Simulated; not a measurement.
Entries from a set of simulations; values are calculated unless marked as measured.

```xyz
5
Lattice="4.228 0.000 0.000 -2.114 3.662 0.000 0.000 0.000 25.063" Properties=species:S:1:pos:R:3 subject="Bi2Te2S quintuple layer monolayer in a perpendicular field" method="plane-wave DFT, PBE-D3(BJ), built-in PAW (set soft_1); PAW set soft_1 (and 1 further level or step)" program="unnamed code" settings_of_one_run="cutoff 420 eV, 12×12×1 k-mesh, smearing width 0.02585 eV, 1 layers, stack Bi2Te2S quintuple layer monolayer, PAW set soft 1" cost="4 runs, 4.2 min in all on 2 threads of Arm Neoverse V1, shared host (the runs of this entry)" notes="The program’s warnings: xc potential rough in thin density. Semilocal functionals give gaps that are too small, and excitons are not included. Spin-orbit coupling is left out, which matters for the bands of elements this heavy." gap_without_field="0.986 eV" ionisation_energy_upper_face="5.39 eV" electron_affinity_upper_face="4.41 eV" equivalent_conductor_thickness_atoms_held="9.42 Å"
Te    0.000    2.441    9.000
Bi    2.114    1.221   10.798
S     0.000    0.000   12.532
Bi    0.000    2.441   14.265
Te    2.114    1.221   16.063
```

[Logs are printed without paths, hosts, clocks, repeated set-up lines and the standing remarks that a program may print on its own settings, such as how far it seeks lower states.]

[Hosts, paths, dates, database ids (printed as entryN), source tags and the programs' standing remarks are cut or masked in the printed files.]

[Maps of the electrostatic potential energy from the program leave out the sawtooth potential of an applied field or a dipole correction, so their vacuum need not be flat; planar profiles and work functions include it.]
